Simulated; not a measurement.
## BeInCl3 (model cell, started as cubic perovskite with Be in the octahedra), mode at Γ of 289.1i cm⁻¹, pattern of space group no. 38: energy from the parent against largest atomic shift, fitted and tested on a withheld row

System: BeInCl3 (model cell, started as cubic perovskite with Be in the octahedra), mode at Γ of 289.1i cm⁻¹, pattern of space group no. 38, 1 In, 1 Be and 3 Cl in the cell. Cell as run: a = 4.586, b = 4.586, c = 4.586 Å, angles 90.0, 90.0, 90.0°, 5 atoms. From the study “BeInCl3 (model cell, started as cubic perovskite with Be in the octahedra): following an unstable mode”.

Method: DFT PBEsol, scalar-relativistic, plane waves, PAW; PAW set soft_1. Settings shared by all rows: cutoff 420 eV. Each path keeps the symmetry of its pattern, so a lower phase may lie along a pattern not tried. An optical mode within 15 cm⁻¹ of zero is at the mercy of small errors in the force constants, and even its sign is uncertain. The starting cell was built on a prototype and not taken from a measurement, so the phase need not exist.

The table, with one value held back:

| largest atomic shift (Å) | energy from the parent (meV/atom) |
| --- | --- |
| 0 | 0.00 |
| 0.04 | -0.50 |
| 0.08 | -1.99 |
| 0.14 | ? |
| 0.22 | -13.15 |
| 0.32 | -22.98 |
| 0.45 | -29.05 |
| 0.6 | -11.43 |

What energy from the parent should the row at largest atomic shift = 0.14 Å hold? Fit a suitable law to the other rows.

**Law.** Measured from the parent, where it is zero, the energy is expanded in even powers of the amplitude, as for a mode whose two signs are alike. In symbols, E = c2 u² + c4 u⁴ + c6 u⁶, with energy from the parent in meV/atom.

**Fit.** Least squares on 6 rows gives c2 = -315.547, c4 = 929.072 and c6 = -390.972.

| largest atomic shift (Å) | computed | fit | computed − fit |
| --- | --- | --- | --- |
| 0.04 | -0.50 | -0.502 | 0.002 |
| 0.08 | -1.99 | -1.982 | -0.008 |
| 0.22 | -13.15 | -13.140 | -0.010 |
| 0.32 | -22.98 | -22.990 | 0.010 |
| 0.45 | -29.05 | -29.047 | -0.003 |
| 0.6 | -11.43 | -11.430 | 0.000 |

The quadratic term is negative, so the parent is unstable along this mode; the fit's minimum lies at u = 0.44 Å, 29.1 meV/atom down.

**Prediction.** At largest atomic shift = 0.14 Å the law predicts -5.831 meV/atom. The computed value is -5.84 meV/atom, 0.009 below the prediction (0.2 % of it). The row lies between fitted rows, so this is an interpolation. The miss is 1.4 times the rms residual of the fit, 0.007.

Measured cost of this study's runs, whether or not they are used above (PBEsol, BeInCl3, 5 atoms, cutoff 420 eV), all on 8 threads of Intel Xeon Platinum 8581C at 2.30GHz (Emerald Rapids), shared host:

| run | k-mesh | q-mesh | runs | wall time |
| --- | --- | --- | --- | --- |
| SCF | 4×4×4 | – | 1 | 0.31 s |
| cell relaxation | 6×6×6 | – | 3 | 0.7 to 1.8 s each |
| cell relaxation | 8×8×8 | – | 3 | 0.94 to 18 s each |
| DFPT phonons | 8×8×8 | – | 1 | 18 s |
| DFPT phonons | 8×8×8 | 4×4×4 | 1 | 2.9 min |
| SCF | 8×8×8 | – | 25 | 0.47 to 2 s each |
| cell relaxation | 6×6×4 | – | 1 | 1.4 s |
| DFPT phonons | 6×6×4 | – | 1 | 19 s |
| DFPT phonons | 6×6×6 | – | 1 | 27 s |

[Hosts, paths, dates, database ids (printed as entryN), source tags and the programs' standing remarks are cut or masked in the printed files.]
